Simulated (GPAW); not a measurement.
# Nb2CCl2 MXene monolayer in an electric field

How does Nb2CCl2 MXene monolayer screen a perpendicular field?

Calculated with GPAW 26.7.0; GPAW, PAW setups; layer in a repeated cell with vacuum, relaxation of atoms and in-plane cell, in the first sound run; inputs show where later runs differ.

Report form: the programs' logs are mostly left out.

## Step 1: Set-up

The cell holds 5 atoms: 2 Cl, 2 Nb and 1 C. Its edges and angles: a = 3.151 Å, b = 3.151 Å, c = 23.905 Å, α = 90.0°, β = 90.0°, γ = 120.0°. Vacuum lies along c.

## Step 2: Relaxation

Forces are removed first; all later runs use this geometry.

run.py

```python
import json
import numpy as np
from ase import Atoms
from ase.filters import FrechetCellFilter
from ase.optimize import BFGS
from gpaw import GPAW, PW

slab = Atoms(
    ['Cl', 'Nb', 'C', 'Nb', 'Cl'],
    positions=[
        [-0.00000, 1.81899, 9.00000],
        [1.57529, 0.90949, 10.70918],
        [0.00000, 0.00000, 11.95232],
        [-0.00000, 1.81899, 13.19545],
        [1.57529, 0.90949, 14.90463]],
    cell=[[3.15058, 0.0, 0.0], [-1.57529, 2.72848, 0.0], [0.0, 0.0, 23.9046]],
    pbc=[True, True, True])

slab.calc = GPAW(mode=PW(600), xc='PBE', kpts={'size': (12, 12, 1), 'gamma': True},
                 occupations={'name': 'fermi-dirac', 'width': 0.05}, nbands='160%',
                 convergence={'density': 1e-05}, maxiter=200,
                 symmetry={'tolerance': 1e-3}, txt='slab.txt')
result = {}
# The in-plane cell is free; stress needs a cell that repeats along all three vectors
path = []
opt = BFGS(FrechetCellFilter(slab, mask=[1, 1, 0, 0, 0, 1]), maxstep=0.2)
opt.attach(lambda: path.append((slab.get_potential_energy(), slab.positions.tolist(), slab.get_forces().tolist())))
result['relaxed'] = bool(opt.run(fmax=0.02, steps=45))
result['path'] = path
result['cell'] = slab.cell.tolist()
print('in-plane lattice', slab.cell.cellpar().round(4)[[0, 1, 5]])
energy = slab.get_potential_energy()
fermi = slab.calc.get_fermi_level()
v = slab.calc.get_electrostatic_potential().mean((0, 1)) - fermi
n = slab.calc.get_pseudo_density().mean((0, 1))
L = slab.cell[2, 2]
z = np.arange(len(v)) * L / len(v)
low, high = slab.positions[:, 2].min(), slab.positions[:, 2].max()
below, above = np.interp([low - 6.8, high + 6.8], z, v)
slopes = [np.interp(x, z, np.gradient(v, z)) for x in (low - 6.8, high + 6.8)]
eps = np.array([[slab.calc.get_eigenvalues(k, s) for k in range(len(slab.calc.get_ibz_k_points()))]
                for s in range(slab.calc.get_number_of_spins())]) - fermi
top, bottom = eps[eps < 0].max(), eps[eps > 0].min()
dipole = slab.get_dipole_moment()[2]
print(f'energy {energy:.4f} eV, Fermi level {fermi:.4f} eV, dipole {dipole:.5f} e A')
print(f'potential 6.8 A off the faces, from the Fermi level: lower {below:.4f} eV, upper {above:.4f} eV')
print(f'slope of the potential there: lower {slopes[0]:.5f}, upper {slopes[1]:.5f} eV/A')
print(f'nearest levels on the mesh: {top:.4f} and {bottom:.4f} eV')
print('magnetic moment', round(slab.get_magnetic_moment(), 3))
result.update(energy=energy, fermi=fermi, dipole=dipole, below=below, above=above, slopes=slopes, edges=[top, bottom],
              z=z.tolist(), v=v.tolist(), n=n.tolist(), positions=slab.positions.tolist(),
              forces=slab.get_forces(apply_constraint=False).tolist(), moments=slab.get_magnetic_moments().tolist())
json.dump(result, open('result.json', 'w'))
```

Run with:

```
$ OMP_NUM_THREADS=1 OPENBLAS_NUM_THREADS=1 python run.py
```

Elapsed: 19 min, on 1 thread of Arm Neoverse V1, shared host; peak memory 0.52 GiB.

This step gave:

```yaml
dipole_along_the_normal: 5.69e-4 e·Å
levels_nearest_the_fermi_level_on_the_mesh: -0.1587, 0.02735 eV from the Fermi level
```

The electrostatic potential energy of an electron (without an applied field's), less the Fermi level, planar mean oscillates, so the rows of the table below give means over windows of 1.79 Å about each position, cut where the curve ends. Its maxima inside the range that stand out by 2 % of the span (Å: eV): 9.8: -4.03, 11.6: -10.7, 12.3: -10.7, 14.1: -4.03. Its minima: 9.0: -17.9, 10.8: -21.2, 12.0: -13.1, 13.1: -21.2, 14.9: -17.9.

Electrostatic potential energy of an electron (without an applied field's), less the Fermi level, planar mean against z; means over each step:

z (Å), electrostatic potential energy of an electron (without an applied field's), less the Fermi level, planar mean (eV) and a bar from the least value:
```
     0.90        4.1 ##############################
     2.69        4.1 ##############################
     4.47        4.2 ##############################
     6.27        4.1 ##############################
     8.05       -0.1 #######################
     9.84      -10.8 ######
    11.63      -14.2 
    13.43      -12.5 ###
    15.21       -6.4 #############
    17.00        4.0 ##############################
    18.79        4.1 ##############################
    20.59        4.1 ##############################
    22.38        4.1 ##############################
```

The pseudo valence density, planar mean oscillates, so the rows of the table below give means over windows of 1.54 Å about each position, cut where the curve ends. Its maxima inside the range that stand out by 2 % of the span (Å: e/Å³): 9.4: 0.525, 10.9: 1.29, 13.0: 1.29, 14.5: 0.525. Its minima: 10.1: 0.327, 12.0: 0.600, 13.8: 0.327.

The pseudo valence density, planar mean by z; means over each step:

z (Å), pseudo valence density, planar mean (e/Å³) and a bar:
```
     5.39       0.00 
     6.93       0.01 
     8.47       0.29 ##########
    10.01       0.55 ####################
    11.55       0.80 #############################
    13.09       0.83 ##############################
    14.63       0.44 ################
    16.17       0.08 ###
    17.71       0.00 
    19.25       0.00
```

The relaxation lowered the energy of the cell by 0.902 eV (energies extrapolated to zero smearing; the optimiser's log prints free energies). The largest force left on a free atom is 0.0041 eV/Å.

## Step 3: The slab's potential

With the geometry fixed, the planar mean of the potential gives the vacuum level on each side.

This step: GPAW, PAW setups; slab in vacuum (GPAW 26.7.0).

The cell differs from the one that the last finished run ended in (c 23.905 → 23.739 Å).

Edit run.py of step 2 so:

```diff
@@ -3,4 +3,2 @@
 from ase import Atoms
-from ase.filters import FrechetCellFilter
-from ase.optimize import BFGS
 from gpaw import GPAW, PW
@@ -10,23 +8,16 @@
     positions=[
-        [-0.00000, 1.81899, 9.00000],
-        [1.57529, 0.90949, 10.70918],
-        [0.00000, 0.00000, 11.95232],
-        [-0.00000, 1.81899, 13.19545],
-        [1.57529, 0.90949, 14.90463]],
-    cell=[[3.15058, 0.0, 0.0], [-1.57529, 2.72848, 0.0], [0.0, 0.0, 23.9046]],
-    pbc=[True, True, True])
+        [0.00000, 1.91831, 9.00000],
+        [1.66131, 0.95915, 10.79493],
+        [-0.00000, -0.00000, 11.86957],
+        [-0.00000, 1.91831, 12.94421],
+        [1.66131, 0.95915, 14.73914]],
+    cell=[[3.32261, -0.0, 0.0], [-1.66131, 2.87747, 0.0], [0.0, 0.0, 23.7391]],
+    pbc=[True, True, False])
 
-slab.calc = GPAW(mode=PW(600), xc='PBE', kpts={'size': (12, 12, 1), 'gamma': True},
+slab.calc = GPAW(mode=PW(500), xc='PBE', kpts={'size': (12, 12, 1), 'gamma': True},
                  occupations={'name': 'fermi-dirac', 'width': 0.05}, nbands='160%',
                  convergence={'density': 1e-05}, maxiter=200,
+                 poissonsolver={'dipolelayer': 'xy'},
                  symmetry={'tolerance': 1e-3}, txt='slab.txt')
 result = {}
-# The in-plane cell is free; stress needs a cell that repeats along all three vectors
-path = []
-opt = BFGS(FrechetCellFilter(slab, mask=[1, 1, 0, 0, 0, 1]), maxstep=0.2)
-opt.attach(lambda: path.append((slab.get_potential_energy(), slab.positions.tolist(), slab.get_forces().tolist())))
-result['relaxed'] = bool(opt.run(fmax=0.02, steps=45))
-result['path'] = path
-result['cell'] = slab.cell.tolist()
-print('in-plane lattice', slab.cell.cellpar().round(4)[[0, 1, 5]])
 energy = slab.get_potential_energy()
```

Run time: 90 s. Hardware: 1 thread; peak memory 0.29 GiB.

Numbers from this step:

```yaml
dipole_along_the_normal: 6.78e-4 e·Å
levels_nearest_the_fermi_level_on_the_mesh: -0.1586, 0.02729 eV from the Fermi level
upper_work_function: 4.142 eV
lower_work_function: 4.155 eV
```

The electrostatic potential energy of an electron (without an applied field's), less the Fermi level, planar mean by z:

z (Å), electrostatic potential energy of an electron (without an applied field's), less the Fermi level, planar mean (eV) and a bar from the least value:
```
      0.0        4.1 ##############################
      0.5        4.2 ##############################
      1.0        4.2 ##############################
      1.5        4.2 ##############################
      2.0        4.2 ##############################
      2.5        4.2 ##############################
      3.0        4.2 ##############################
      3.5        4.2 ##############################
      4.0        4.2 ##############################
      4.5        4.2 ##############################
      5.0        4.2 ##############################
      5.5        4.2 ##############################
      6.0        4.2 ##############################
      6.5        4.1 ##############################
      7.0        4.1 ##############################
      7.5        3.9 ##############################
      8.0        2.6 ############################
      8.5       -4.2 ####################
      9.0      -17.9 ####
      9.5       -6.4 #################
     10.0       -5.6 ##################
     10.5      -16.9 #####
     11.0      -19.2 ##
     11.5      -10.8 ############
     12.0      -12.3 ##########
     12.5      -14.0 ########
     13.0      -21.1 
     13.5      -10.1 #############
     14.0       -4.1 ####################
     14.5      -13.5 #########
     15.0      -11.8 ###########
     15.5        0.6 ##########################
     16.0        3.5 #############################
     16.5        4.0 ##############################
     17.0        4.1 ##############################
     17.5        4.1 ##############################
     18.0        4.1 ##############################
     18.5        4.1 ##############################
     19.0        4.1 ##############################
     19.5        4.1 ##############################
     20.0        4.1 ##############################
     20.5        4.1 ##############################
     21.0        4.1 ##############################
     21.5        4.1 ##############################
     22.0        4.1 ##############################
     22.5        4.1 ##############################
     23.0        4.1 ##############################
     23.5        4.1 ##############################
```

The pseudo valence density, planar mean oscillates, so the rows of the table below give means over windows of 1.52 Å about each position, cut where the curve ends. Its maxima inside the range that stand out by 2 % of the span (Å: e/Å³): 9.3: 0.525, 10.8: 1.29, 12.9: 1.29, 14.4: 0.525. Its minima: 9.9: 0.319, 12.0: 0.601, 13.9: 0.319.

Table of pseudo valence density, planar mean by z; means over each step:

| z (Å) | pseudo valence density, planar mean (e/Å³) |
| --- | --- |
| 5.32 | 3.3e-5 |
| 6.84 | 0.00502 |
| 8.36 | 0.280 |
| 9.88 | 0.521 |
| 11.40 | 0.824 |
| 12.92 | 0.852 |
| 14.44 | 0.439 |
| 15.96 | 0.106 |
| 17.48 | 7.0e-4 |
| 19.00 | 5.6e-6 |

The potential is flat to 8.1e-6 eV/Å where it is read, so the vacuum is wide enough.

## Step 4: In a field

A uniform field along the normal polarises the slab; the atoms stay fixed, so this is the electronic response alone.

Edit run.py of step 3 so:

```diff
@@ -4,2 +4,3 @@
 from gpaw import GPAW, PW
+from gpaw.external import ConstantElectricField
 
@@ -20,2 +21,3 @@
                  poissonsolver={'dipolelayer': 'xy'},
+                 external=ConstantElectricField(-0.2, [0, 0, 1]),
                  symmetry={'tolerance': 1e-3}, txt='slab.txt')
```

Elapsed: 6.4 min, on 1 thread; peak memory 0.64 GiB.

This step gave:

- dipole along the normal: -0.07605 e·Å
- levels nearest the Fermi level on the mesh: -0.1588, 0.02745 eV from the Fermi level
- potential below the slab, the applied field's own ramp left out: 3.432 eV from the Fermi level
- potential above the slab, the applied field's own ramp left out: 4.871 eV from the Fermi level

Electrostatic potential energy of an electron (without an applied field's), less the Fermi level, planar mean against z:

z (Å), electrostatic potential energy of an electron (without an applied field's), less the Fermi level, planar mean (eV) and a bar from the least value:
```
      0.0        4.2 #############################
      0.5        3.4 ############################
      1.0        3.4 ############################
      1.5        3.4 ############################
      2.0        3.4 ############################
      2.5        3.4 ############################
      3.0        3.4 ############################
      3.5        3.4 ############################
      4.0        3.4 ############################
      4.5        3.4 ############################
      5.0        3.4 ############################
      5.5        3.4 ############################
      6.0        3.4 ############################
      6.5        3.4 ############################
      7.0        3.4 ############################
      7.5        3.2 ############################
      8.0        1.9 ###########################
      8.5       -4.8 ###################
      9.0      -18.4 ###
      9.5       -6.9 ################
     10.0       -6.0 #################
     10.5      -17.2 ####
     11.0      -19.4 ##
     11.5      -10.9 ############
     12.0      -12.3 ##########
     12.5      -13.9 ########
     13.0      -20.9 
     13.5       -9.8 #############
     14.0       -3.7 ####################
     14.5      -13.0 #########
     15.0      -11.3 ###########
     15.5        1.3 ##########################
     16.0        4.2 #############################
     16.5        4.7 ##############################
     17.0        4.8 ##############################
     17.5        4.9 ##############################
     18.0        4.9 ##############################
     18.5        4.9 ##############################
     19.0        4.9 ##############################
     19.5        4.9 ##############################
     20.0        4.9 ##############################
     20.5        4.9 ##############################
     21.0        4.9 ##############################
     21.5        4.9 ##############################
     22.0        4.9 ##############################
     22.5        4.9 ##############################
     23.0        4.9 ##############################
     23.5        4.6 ##############################
```

The dipole is now -0.0760 e Å, against 6.8e-4 in the run without a field.

## Step 5: Field on

Edit run.py of step 4 so:

```diff
@@ -21,3 +21,3 @@
                  poissonsolver={'dipolelayer': 'xy'},
-                 external=ConstantElectricField(-0.2, [0, 0, 1]),
+                 external=ConstantElectricField(-0.1, [0, 0, 1]),
                  symmetry={'tolerance': 1e-3}, txt='slab.txt')
```

It took 6.1 min on 1 thread; peak memory 0.64 GiB.

This step gave:

* dipole along the normal: -0.03801 e·Å
* levels nearest the Fermi level on the mesh: -0.1587, 0.02733 eV from the Fermi level
* potential below the slab, the applied field's own ramp left out: 3.790 eV from the Fermi level
* potential above the slab, the applied field's own ramp left out: 4.509 eV from the Fermi level

The electrostatic potential energy of an electron (without an applied field's), less the Fermi level, planar mean oscillates, so the rows of the table below give means over windows of 1.71 Å about each position, cut where the curve ends. Its maxima inside the range that stand out by 2 % of the span (Å: eV): 9.8: -4.20, 11.5: -10.8, 12.2: -10.7, 14.0: -3.81. Its minima: 9.0: -18.3, 10.8: -21.4, 11.9: -13.1, 12.9: -21.2, 14.7: -17.8.

Electrostatic potential energy of an electron (without an applied field's), less the Fermi level, planar mean against z; means over each step:

| z (Å) | electrostatic potential energy of an electron (without an applied field's), less the Fermi level, planar mean (eV) |
| --- | --- |
| 0.85 | 3.83 |
| 2.56 | 3.79 |
| 4.28 | 3.79 |
| 5.98 | 3.78 |
| 7.70 | 2.09 |
| 9.41 | -9.90 |
| 11.12 | -15.3 |
| 12.82 | -14.6 |
| 14.54 | -8.79 |
| 16.25 | 3.62 |
| 17.96 | 4.51 |
| 19.66 | 4.51 |
| 21.38 | 4.51 |
| 23.09 | 4.48 |

The dipole is now -0.0380 e Å, against 6.8e-4 in the run without a field.

## Step 6: Field on

Edit run.py of step 5 so:

```diff
@@ -21,3 +21,3 @@
                  poissonsolver={'dipolelayer': 'xy'},
-                 external=ConstantElectricField(-0.1, [0, 0, 1]),
+                 external=ConstantElectricField(-0.05, [0, 0, 1]),
                  symmetry={'tolerance': 1e-3}, txt='slab.txt')
```

Elapsed: 6.1 min, on 1 thread; peak memory 0.63 GiB.

## Step 7: In a field

Edit run.py of step 6 so:

```diff
@@ -21,3 +21,3 @@
                  poissonsolver={'dipolelayer': 'xy'},
-                 external=ConstantElectricField(-0.05, [0, 0, 1]),
+                 external=ConstantElectricField(0.05, [0, 0, 1]),
                  symmetry={'tolerance': 1e-3}, txt='slab.txt')
```

Wall time 6.1 min (1 thread); peak memory 0.63 GiB.

The electrostatic potential energy of an electron (without an applied field's), less the Fermi level, planar mean oscillates, so the rows of the table below give means over windows of 1.71 Å about each position, cut where the curve ends. Its maxima inside the range that stand out by 2 % of the span (Å: eV): 9.8: -3.91, 11.5: -10.7, 12.2: -10.8, 14.0: -4.10. Its minima: 9.0: -17.9, 10.8: -21.2, 11.9: -13.1, 12.9: -21.3, 14.7: -18.2.

The electrostatic potential energy of an electron (without an applied field's), less the Fermi level, planar mean by z; means over each step:

z (Å), electrostatic potential energy of an electron (without an applied field's), less the Fermi level, planar mean (eV) and a bar from the least value:
```
     0.85        4.3 ##############################
     2.56        4.3 ##############################
     4.28        4.3 ##############################
     5.98        4.3 ##############################
     7.70        2.6 ###########################
     9.41       -9.6 #########
    11.12      -15.2 
    12.82      -14.8 #
    14.54       -9.2 #########
    16.25        3.1 ############################
    17.96        4.0 #############################
    19.66        4.0 #############################
    21.38        4.0 #############################
    23.09        4.0 #############################
```

## Step 8: In a field

Edit run.py of step 7 so:

```diff
@@ -21,3 +21,3 @@
                  poissonsolver={'dipolelayer': 'xy'},
-                 external=ConstantElectricField(0.05, [0, 0, 1]),
+                 external=ConstantElectricField(0.1, [0, 0, 1]),
                  symmetry={'tolerance': 1e-3}, txt='slab.txt')
```

The job ended after 6.1 min (1 thread; peak memory 0.64 GiB).

The dipole is now 0.0380 e Å, against 6.8e-4 in the run without a field.

[end of part 1 of 2]

[Logs are printed without paths, hosts, clocks, repeated set-up lines and the standing remarks that a program may print on its own settings, such as how far it seeks lower states.]

[Hosts, paths, dates, database ids (printed as entryN), source tags and the programs' standing remarks are cut or masked in the printed files.]
